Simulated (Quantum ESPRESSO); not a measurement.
# HfO2, fluorite type, strained in the (001) plane, stepped through biaxial strain in the plane, part 4 of 5

Aim: how the results for HfO2, fluorite type, strained in the (001) plane change with biaxial strain in the plane.

Quantum ESPRESSO 7.5; plane-wave DFT, PBE, JTH PAW pseudopotentials.

So far. Step 2 (Variable-cell relaxation of the reference):  The last row is no step: it is a fresh SCF in the final cell with a new plane-wave basis, +1 meV from the row before. Step 3 (Relaxing cell and ions, -4 %):  The last row is no step: it is a fresh SCF in the final cell with a new plane-wave basis, -4 meV from the row before.

**6. Relaxing cell and ions, -3 %**

Contents of m1.relax.in:

```
&control
  prefix = 'm1.relax'
  outdir = './out'
  pseudo_dir = './pseudo'
  nstep = 40
  forc_conv_thr = 0.001
  calculation = 'vc-relax'
/
&system
  ibrav = 0
  nat = 6
  ntyp = 2
  ecutwfc = 56
  ecutrho = 448
  occupations = 'fixed'
/
&electrons
  conv_thr = 1e-10
  mixing_beta = 0.6
  electron_maxstep = 120
/
&ions
/
&cell
  cell_dofree = 'z'
  press_conv_thr = 0.3
/
ATOMIC_SPECIES
  Hf  178.4900  Hf.GGA_PBE-JTH.UPF
  O   15.9990  O.GGA_PBE-JTH.UPF
CELL_PARAMETERS angstrom
  3.47526445517000 0.00000000000000 0.00000000000000
  0.00000000000000 3.47526445517000 0.00000000000000
  0.00000000000000 0.00000000000000 5.06677199900000
ATOMIC_POSITIONS crystal
  Hf  0.000000000000 0.000000000000 0.000000000000
  O   0.500000000000 0.000000000000 0.250000100900
  O   0.000000000000 0.500000000000 0.250000100900
  Hf  0.500000000000 0.500000000000 0.500000000000
  O   0.500000000000 0.000000000000 0.749999899100
  O   0.000000000000 0.500000000000 0.749999899100
K_POINTS automatic
  8 8 6 0 0 0
```

Run with:

```sh
$ OMP_NUM_THREADS=1 mpirun -n 4 pw.x -nk 4 -in m1.relax.in > m1.relax.out
```

Log:

```text
[banner, memory and clock lines left out]
Program PWSCF v.7.5 starts
[...]
Message from routine setup:
[...]
number of electrons       =        48.00
     number of Kohn-Sham states=           24
     kinetic-energy cutoff     =      56.0000  Ry
     charge density cutoff     =     448.0000  Ry
[...]
number of k points=    60
[...]
Dense  grid:    66093 G-vectors     FFT dimensions: (  45,  45,  72)
[...]
Starting wfcs are   68 randomized atomic wfcs
[...]
estimated scf accuracy    <       2.12690230 Ry
[...]
estimated scf accuracy    <       1.25353821 Ry
[...]
estimated scf accuracy    <       0.02742196 Ry
[...]
estimated scf accuracy    <       0.07143750 Ry
[...]
estimated scf accuracy    <       0.02540442 Ry
[...]
estimated scf accuracy    <       0.00017448 Ry
[...]
estimated scf accuracy    <       0.00013269 Ry
[...]
estimated scf accuracy    <       0.00003405 Ry
[...]
estimated scf accuracy    <       0.00001834 Ry
[...]
estimated scf accuracy    <       0.00000397 Ry
[...]
estimated scf accuracy    <          2.5E-09 Ry
[...]
estimated scf accuracy    <       0.00000001 Ry
[...]
estimated scf accuracy    <       0.00000002 Ry
[...]
estimated scf accuracy    <          1.5E-09 Ry
[...]
estimated scf accuracy    <          2.7E-10 Ry
[...]
estimated scf accuracy    <          1.8E-10 Ry
[...]
estimated scf accuracy    <          1.1E-10 Ry
[...]
highest occupied level (ev):    13.9286
!    total energy              =   -1560.02817698 Ry
[...]
estimated scf accuracy    <          2.8E-11 Ry
[...]
one-electron contribution =     -37.52667388 Ry
     hartree contribution      =      50.96983821 Ry
     xc contribution           =     -82.08792836 Ry
     ewald contribution        =    -277.08455226 Ry
[...]
convergence has been achieved in  18 iterations
[...]
Total force =     0.000002     Total SCF correction =     0.000000
[...]
estimated scf accuracy    <       0.00010833 Ry
[...]
estimated scf accuracy    <       0.00012911 Ry
[...]
estimated scf accuracy    <       0.00003105 Ry
[...]
estimated scf accuracy    <       0.00000933 Ry
[...]
estimated scf accuracy    <       0.00000110 Ry
[...]
estimated scf accuracy    <       0.00000055 Ry
[...]
estimated scf accuracy    <          6.3E-09 Ry
[...]
estimated scf accuracy    <          1.4E-10 Ry
[...]
estimated scf accuracy    <          1.4E-10 Ry
[...]
highest occupied level (ev):    13.7716
!    total energy              =   -1560.02924313 Ry
[...]
estimated scf accuracy    <          1.7E-12 Ry
[...]
one-electron contribution =     -39.00991460 Ry
     hartree contribution      =      51.32313629 Ry
     xc contribution           =     -82.02455700 Ry
     ewald contribution        =    -276.01657493 Ry
[...]
convergence has been achieved in  10 iterations
[...]
Total force =     0.000001     Total SCF correction =     0.000001
[...]
estimated scf accuracy    <       0.00000052 Ry
[...]
estimated scf accuracy    <       0.00000060 Ry
[...]
estimated scf accuracy    <       0.00000014 Ry
[...]
estimated scf accuracy    <       0.00000004 Ry
[...]
estimated scf accuracy    <          4.8E-09 Ry
[...]
estimated scf accuracy    <          2.5E-09 Ry
[...]
estimated scf accuracy    <          4.5E-11 Ry
[...]
highest occupied level (ev):    13.7820
!    total energy              =   -1560.02924926 Ry
[...]
estimated scf accuracy    <          4.4E-13 Ry
[...]
one-electron contribution =     -38.91036924 Ry
     hartree contribution      =      51.29937218 Ry
     xc contribution           =     -82.02881714 Ry
     ewald contribution        =    -276.08827037 Ry
[...]
convergence has been achieved in   8 iterations
[...]
Total force =     0.000000     Total SCF correction =     0.000000
[...]
number of electrons       =        48.00
     number of Kohn-Sham states=           24
     kinetic-energy cutoff     =      56.0000  Ry
     charge density cutoff     =     448.0000  Ry
[...]
number of k points=    60
[...]
Dense  grid:    66901 G-vectors     FFT dimensions: (  45,  45,  72)
[...]
Starting wfcs are   68 randomized atomic wfcs
[...]
estimated scf accuracy    <       2.06525137 Ry
[...]
estimated scf accuracy    <       1.20517464 Ry
[...]
estimated scf accuracy    <       0.02369894 Ry
[...]
estimated scf accuracy    <       0.06785095 Ry
[...]
estimated scf accuracy    <       0.02420658 Ry
[...]
estimated scf accuracy    <       0.00065766 Ry
[...]
estimated scf accuracy    <       0.00015642 Ry
[...]
estimated scf accuracy    <       0.00002829 Ry
[...]
estimated scf accuracy    <       0.00002864 Ry
[...]
estimated scf accuracy    <       0.00000340 Ry
[...]
estimated scf accuracy    <       0.00000001 Ry
[...]
estimated scf accuracy    <       0.00000002 Ry
[...]
estimated scf accuracy    <          1.5E-09 Ry
[...]
estimated scf accuracy    <          3.0E-10 Ry
[...]
estimated scf accuracy    <          1.7E-10 Ry
[...]
estimated scf accuracy    <          9.6E-11 Ry
[...]
estimated scf accuracy    <          2.0E-11 Ry
[...]
estimated scf accuracy    <          1.6E-12 Ry
[...]
highest occupied level (ev):    13.7822
!    total energy              =   -1560.02946203 Ry
[...]
estimated scf accuracy    <          2.4E-13 Ry
[...]
one-electron contribution =     -38.91062240 Ry
     hartree contribution      =      51.29950301 Ry
     xc contribution           =     -82.02890114 Ry
     ewald contribution        =    -276.08827037 Ry
[...]
convergence has been achieved in  19 iterations
[...]
Total force =     0.000000     Total SCF correction =     0.000000
[...]
```

Elapsed: 2.1 min, on 4 MPI ranks of Arm Neoverse V1, shared host; peak memory 0.56 GiB; 8.3 min of CPU time.

The steps of the relaxation:

```csv
step,energy less that of the first step (eV),largest force (eV/Å),volume (Å³)
1,0.0000,0.0000,61.19
2,-0.0145,0.0000,61.92
3,-0.0146,0.0000,61.87
4,-0.0175,0.0000,61.87
```

```csv
"conventional cell, symmetrised",before,after,change
a (Å),3.475,3.475,-0.0 %
b (Å),3.475,3.475,-0.0 %
c (Å),5.067,5.123,+1.1 %
volume (Å³/atom),10.20,10.31,+1.1 %
```

Final coordinates:

```xyz
6
Lattice="3.4753 0.0000 0.0000 0.0000 3.4753 0.0000 0.0000 0.0000 5.1229" Properties=species:S:1:pos:R:3 pbc="T T T"
Hf    0.0000    0.0000    0.0000
O     1.7376    0.0000    1.2807
O     0.0000    1.7376    1.2807
Hf    1.7376    1.7376    2.5614
O     1.7376    0.0000    3.8421
O     0.0000    1.7376    3.8421
```

 The last row is no step: it is a fresh SCF in the final cell with a new plane-wave basis, -3 meV from the row before.

Numbers from this step:

| Item | Value |
| --- | --- |
| free energy | -21225.2821 eV |
| valence top, on the run's zero | 13.78 eV |

**7. Ground state, -3 %**

Contents of m1.scf.in:

```
&control
  prefix = 'm1.scf'
  outdir = './out'
  pseudo_dir = './pseudo'
  calculation = 'scf'
  tprnfor = .true.
/
&system
  ibrav = 0
  nat = 6
  ntyp = 2
  ecutwfc = 45
  ecutrho = 360
  occupations = 'fixed'
  nbnd = 28
/
&electrons
  conv_thr = 1e-09
  mixing_beta = 0.6
  electron_maxstep = 120
/
ATOMIC_SPECIES
  Hf  178.4900  Hf.GGA_PBE-JTH.UPF
  O   15.9990  O.GGA_PBE-JTH.UPF
CELL_PARAMETERS angstrom
  3.47526445500000 0.00000000000000 0.00000000000000
  0.00000000000000 3.47526445500000 0.00000000000000
  0.00000000000000 0.00000000000000 5.12286279800000
ATOMIC_POSITIONS crystal
  Hf  0.000000000000 0.000000000000 0.000000000000
  O   0.500000000000 0.000000000000 0.249999919800
  O   0.000000000000 0.500000000000 0.249999919800
  Hf  0.500000000000 0.500000000000 0.500000000000
  O   0.500000000000 0.000000000000 0.750000080200
  O   0.000000000000 0.500000000000 0.750000080200
K_POINTS automatic
  8 8 6 0 0 0
```

Run with:

```sh
$ OMP_NUM_THREADS=1 mpirun -n 4 pw.x -nk 4 -in m1.scf.in > m1.scf.out
```

Log:

```text
[banner, memory and clock lines left out]
Program PWSCF v.7.5 starts
[...]
Message from routine setup:
[...]
number of electrons       =        48.00
     number of Kohn-Sham states=           28
     kinetic-energy cutoff     =      45.0000  Ry
     charge density cutoff     =     360.0000  Ry
[...]
number of k points=    60
[...]
Dense  grid:    48183 G-vectors     FFT dimensions: (  40,  40,  60)
[...]
Starting wfcs are   68 randomized atomic wfcs
[...]
estimated scf accuracy    <       2.12846616 Ry
[...]
estimated scf accuracy    <       1.53716160 Ry
[...]
estimated scf accuracy    <       0.01347029 Ry
[...]
estimated scf accuracy    <       0.02746107 Ry
[...]
estimated scf accuracy    <       0.00022148 Ry
[...]
estimated scf accuracy    <       0.00628819 Ry
[...]
estimated scf accuracy    <       0.00022157 Ry
[...]
estimated scf accuracy    <       0.00001911 Ry
[...]
estimated scf accuracy    <       0.00000215 Ry
[...]
estimated scf accuracy    <       0.00000093 Ry
[...]
estimated scf accuracy    <       0.00000009 Ry
[...]
estimated scf accuracy    <       0.00000001 Ry
[...]
estimated scf accuracy    <          4.0E-09 Ry
[...]
estimated scf accuracy    <          1.1E-09 Ry
[...]
highest occupied, lowest unoccupied level (ev):    13.7843   17.2886
!    total energy              =   -1560.02387430 Ry
[...]
estimated scf accuracy    <          2.0E-10 Ry
[...]
one-electron contribution =     -38.90494627 Ry
     hartree contribution      =      51.29648709 Ry
     xc contribution           =     -82.02620576 Ry
     ewald contribution        =    -276.08827038 Ry
[...]
convergence has been achieved in  15 iterations
[...]
Total force =     0.000001     Total SCF correction =     0.000000
[...]
```

The job ended after 31 s (4 MPI ranks; peak memory 0.45 GiB).

This step gave:

- free energy: -21225.2061 eV
- conduction bottom, on the run's zero: 17.29 eV
- gap by band count: 3.504 eV

**8. Complex bands with pwcond.x, -3 %**

Contents of m1.cbs.in:

```
&inputcond
  outdir = './out'
  prefixl = 'm1.scf'
  band_file = 'm1.cbs'
  ikind = 0
  ewind = 4.0
  epsproj = 1e-05
  nz1 = 7
  energy0 = 6.0
  denergy = -0.15
/
3
  0.00000000 0.00000000 1.00000000
  0.50000000 0.00000000 1.00000000
  0.50000000 0.50000000 1.00000000
48
```

Run with:

```sh
$ OMP_NUM_THREADS=1 mpirun -n 4 pwcond.x -in m1.cbs.in > m1.cbs.out
```

Log:

```text
[banner, memory and clock lines left out]
Program PWCOND v.7.5 starts
[citation notice left out]

[...]
./out/m1.scf.save/
     file Hf.GGA_PBE-JTH.UPF: wavefunction(s)  5S 5P 6P 5D 0D renormalized
     file O.GGA_PBE-JTH.UPF: wavefunction(s)  0S 2P 0P renormalized

     IMPORTANT: XC functional enforced from input :
     Exchange-correlation= PBE
                           (   1   4   3   4   0   0   0)
     Any further DFT definition will be discarded
     Please, verify this is what you really want

[...]
Right moving states:
   k1(2pi/a)   k2(2pi/a)   E-Ef (eV)
 Left moving states:
   k1(2pi/a)   k2(2pi/a)   E-Ef (eV)
[... further energies and points left out ...]
---  E-Ef =   -0.9000000  k =    0.5000000   0.5000000
---  ie =         47  ik =          3
 Nchannels of the left tip =            0
 Right moving states:
   k1(2pi/a)   k2(2pi/a)   E-Ef (eV)
 Left moving states:
   k1(2pi/a)   k2(2pi/a)   E-Ef (eV)

---  E-Ef =   -1.0500000  k =    0.5000000   0.5000000
---  ie =         48  ik =          3
 Nchannels of the left tip =            0
 Right moving states:
   k1(2pi/a)   k2(2pi/a)   E-Ef (eV)
 Left moving states:
   k1(2pi/a)   k2(2pi/a)   E-Ef (eV)

[...]
```

It took 2.4 min on 4 MPI ranks; peak memory 0.28 GiB; 9.4 min of CPU time.

K across = (0, 0) in the cell's reciprocal vectors; values within 0.0025 1/Å of each other count once, columns are sorted by size at each energy, a dash where no further value was kept. Im kz of the slowest decaying states against energy, zero at the highest filled level of the SCF mesh:

```csv
energy (eV),decay 1 (Å⁻¹),decay 2 (Å⁻¹),decay 3 (Å⁻¹)
-1.05,0.085,0.635,0.93
-0.90,0.122,0.564,0.919
-0.60,0.17,0.897,1.13
-0.45,0.039,0.187,0.343
-0.30,0.11,0.202,0.425
-0.15,0.148,0.214,0.478
0.00,0.177,0.225,0.518
0.15,0.201,0.234,0.55
0.30,0.221,0.242,0.576
0.45,0.238,0.249,0.599
0.60,0.253,0.618,0.795
0.90,0.263,0.279,0.649
1.05,0.265,0.289,0.662
1.20,0.267,0.299,0.674
1.50,0.268,0.315,0.694
1.65,0.267,0.321,0.68
1.80,0.264,0.327,0.661
1.95,0.261,0.332,0.64
2.25,0.251,0.34,0.595
2.40,0.243,0.343,0.571
2.55,0.234,0.345,0.544
2.70,0.222,0.347,0.515
3.00,0.189,0.349,0.446
3.15,0.165,0.349,0.405
3.30,0.131,0.348,0.356
3.45,0.071,0.295,0.346
3.75,0.342,0.382,0.631
3.90,0.28,0.339,0.605
4.05,0.092,0.334,0.578
4.35,0.324,0.521,0.737
4.50,0.145,0.318,0.491
4.65,0.221,0.311,0.461
4.80,0.272,0.303,0.431
5.10,0.283,0.34,0.369
5.25,0.272,0.338,0.365
5.40,0.258,0.306,0.385
5.55,0.243,0.272,0.402
5.85,0.192,0.206,0.252
6.00,0.137,0.183,0.32
```

**9. Relaxing cell and ions, 3 %**

Contents of m7.relax.in:

```
&control
  prefix = 'm7.relax'
  outdir = './out'
  pseudo_dir = './pseudo'
  nstep = 40
  forc_conv_thr = 0.001
  calculation = 'vc-relax'
/
&system
  ibrav = 0
  nat = 6
  ntyp = 2
  ecutwfc = 56
  ecutrho = 448
  occupations = 'fixed'
/
&electrons
  conv_thr = 1e-10
  mixing_beta = 0.6
  electron_maxstep = 120
/
&ions
/
&cell
  cell_dofree = 'z'
  press_conv_thr = 0.3
/
ATOMIC_SPECIES
  Hf  178.4900  Hf.GGA_PBE-JTH.UPF
  O   15.9990  O.GGA_PBE-JTH.UPF
CELL_PARAMETERS angstrom
  3.69022926683000 0.00000000000000 0.00000000000000
  0.00000000000000 3.69022926683000 0.00000000000000
  0.00000000000000 0.00000000000000 5.06677199900000
ATOMIC_POSITIONS crystal
  Hf  0.000000000000 0.000000000000 0.000000000000
  O   0.500000000000 0.000000000000 0.250000100900
  O   0.000000000000 0.500000000000 0.250000100900
  Hf  0.500000000000 0.500000000000 0.500000000000
  O   0.500000000000 0.000000000000 0.749999899100
  O   0.000000000000 0.500000000000 0.749999899100
K_POINTS automatic
  8 8 6 0 0 0
```

Run with:

```sh
$ OMP_NUM_THREADS=1 mpirun -n 4 pw.x -nk 4 -in m7.relax.in > m7.relax.out
```

Log:

```text
[banner, memory and clock lines left out]
Program PWSCF v.7.5 starts
[...]
Message from routine setup:
[...]
number of electrons       =        48.00
     number of Kohn-Sham states=           24
     kinetic-energy cutoff     =      56.0000  Ry
     charge density cutoff     =     448.0000  Ry
[...]
number of k points=    60
[...]
Dense  grid:    74533 G-vectors     FFT dimensions: (  48,  48,  72)
[...]
Starting wfcs are   68 randomized atomic wfcs
[...]
estimated scf accuracy    <       2.23049933 Ry
[...]
estimated scf accuracy    <       1.73279836 Ry
[...]
estimated scf accuracy    <       0.03626758 Ry
[...]
estimated scf accuracy    <       0.10809760 Ry
[...]
estimated scf accuracy    <       0.03291927 Ry
[...]
estimated scf accuracy    <       0.00016289 Ry
[...]
estimated scf accuracy    <       0.00005239 Ry
[...]
estimated scf accuracy    <       0.00010249 Ry
[...]
estimated scf accuracy    <       0.00008288 Ry
[...]
estimated scf accuracy    <       0.00000086 Ry
[...]
estimated scf accuracy    <          9.8E-09 Ry
[...]
estimated scf accuracy    <       0.00000007 Ry
[...]
estimated scf accuracy    <          2.5E-09 Ry
[...]
estimated scf accuracy    <          7.2E-09 Ry
[...]
estimated scf accuracy    <          1.6E-09 Ry
[...]
highest occupied level (ev):    11.9698
!    total energy              =   -1560.03289010 Ry
[...]
estimated scf accuracy    <          9.8E-11 Ry
[...]
one-electron contribution =     -52.73156283 Ry
     hartree contribution      =      54.72399577 Ry
     xc contribution           =     -81.48914506 Ry
     ewald contribution        =    -266.21497337 Ry
[...]
convergence has been achieved in  16 iterations
[...]
Total force =     0.000001     Total SCF correction =     0.000000
[...]
estimated scf accuracy    <       0.00004125 Ry
[...]
estimated scf accuracy    <       0.00004903 Ry
[...]
estimated scf accuracy    <       0.00001392 Ry
[...]
estimated scf accuracy    <       0.00000377 Ry
[...]
estimated scf accuracy    <       0.00000051 Ry
[...]
estimated scf accuracy    <       0.00000026 Ry
[...]
estimated scf accuracy    <          2.7E-09 Ry
[...]
estimated scf accuracy    <          1.2E-09 Ry
[...]
highest occupied level (ev):    12.1535
!    total energy              =   -1560.03350387 Ry
[...]
estimated scf accuracy    <          4.3E-11 Ry
[...]
one-electron contribution =     -51.76680670 Ry
     hartree contribution      =      54.47780644 Ry
     xc contribution           =     -81.52434825 Ry
     ewald contribution        =    -266.90019955 Ry
[...]
convergence has been achieved in   9 iterations
[...]
Total force =     0.000000     Total SCF correction =     0.000000
[...]
estimated scf accuracy    <       0.00000115 Ry
[...]
estimated scf accuracy    <       0.00000136 Ry
[...]
estimated scf accuracy    <       0.00000039 Ry
[...]
estimated scf accuracy    <       0.00000011 Ry
[...]
estimated scf accuracy    <       0.00000001 Ry
[...]
estimated scf accuracy    <          6.8E-09 Ry
[...]
estimated scf accuracy    <          3.0E-12 Ry
[...]
estimated scf accuracy    <          1.3E-11 Ry
[...]
estimated scf accuracy    <          1.7E-12 Ry
[...]
highest occupied level (ev):    12.1847
!    total energy              =   -1560.03351684 Ry
[...]
estimated scf accuracy    <          6.6E-13 Ry
[...]
one-electron contribution =     -51.60371670 Ry
     hartree contribution      =      54.43630496 Ry
     xc contribution           =     -81.53030587 Ry
     ewald contribution        =    -267.01605052 Ry
[...]
convergence has been achieved in  10 iterations
[...]
Total force =     0.000000     Total SCF correction =     0.000000
[...]
number of electrons       =        48.00
     number of Kohn-Sham states=           24
     kinetic-energy cutoff     =      56.0000  Ry
     charge density cutoff     =     448.0000  Ry
[...]
number of k points=    60
[...]
Dense  grid:    73915 G-vectors     FFT dimensions: (  48,  48,  64)
[...]
Starting wfcs are   68 randomized atomic wfcs
[...]
estimated scf accuracy    <       2.14992329 Ry
[...]
estimated scf accuracy    <       1.58092049 Ry
[...]
estimated scf accuracy    <       0.02984625 Ry
[...]
estimated scf accuracy    <       0.09589872 Ry
[...]
estimated scf accuracy    <       0.02983397 Ry
[...]
estimated scf accuracy    <       0.00076774 Ry
[...]
estimated scf accuracy    <       0.00005876 Ry
[...]
estimated scf accuracy    <       0.00027403 Ry
[...]
estimated scf accuracy    <       0.00011735 Ry
[...]
estimated scf accuracy    <       0.00000372 Ry
[...]
estimated scf accuracy    <       0.00000079 Ry
[...]
estimated scf accuracy    <       0.00000004 Ry
[...]
estimated scf accuracy    <          3.1E-10 Ry
[...]
estimated scf accuracy    <          6.2E-11 Ry
[...]
estimated scf accuracy    <          1.7E-09 Ry
[...]
estimated scf accuracy    <          9.4E-10 Ry
[...]
estimated scf accuracy    <          2.3E-10 Ry
[...]
estimated scf accuracy    <          1.6E-11 Ry
[...]
highest occupied level (ev):    12.1846
!    total energy              =   -1560.03333658 Ry
[...]
estimated scf accuracy    <          1.4E-13 Ry
[...]
one-electron contribution =     -51.60349614 Ry
     hartree contribution      =      54.43618213 Ry
     xc contribution           =     -81.53022994 Ry
     ewald contribution        =    -267.01605052 Ry
[...]
convergence has been achieved in  19 iterations
[...]
Total force =     0.000000     Total SCF correction =     0.000000
[...]
```

Elapsed: 2.8 min, on 4 MPI ranks; peak memory 0.64 GiB.

The steps of the relaxation:

```csv
step,energy less that of the first step (eV),largest force (eV/Å),volume (Å³)
1,0.0000,0.0000,69.00
2,-0.0084,0.0000,68.48
3,-0.0085,0.0000,68.39
4,-0.0061,0.0000,68.39
```

```csv
"conventional cell, symmetrised",before,after,change
a (Å),3.690,3.690,+0.0 %
b (Å),3.690,3.690,+0.0 %
c (Å),5.067,5.022,-0.9 %
volume (Å³/atom),11.50,11.40,-0.9 %
```

 The last row is no step: it is a fresh SCF in the final cell with a new plane-wave basis, +2 meV from the row before.

This step gave:

| Item | Value |
| --- | --- |
| free energy | -21225.3348 eV |
| valence top, on the run's zero | 12.18 eV |

[end of part 4 of 5]

[Logs are printed without paths, hosts, clocks, repeated set-up lines and the standing remarks that a program may print on its own settings, such as how far it seeks lower states.]

[Hosts, paths, dates, database ids (printed as entryN), source tags and the programs' standing remarks are cut or masked in the printed files.]

[Maps of the electrostatic potential energy from the unnamed code leave out the sawtooth potential of an applied field or a dipole correction, so their vacuum need not be flat; planar profiles and work functions include it.]
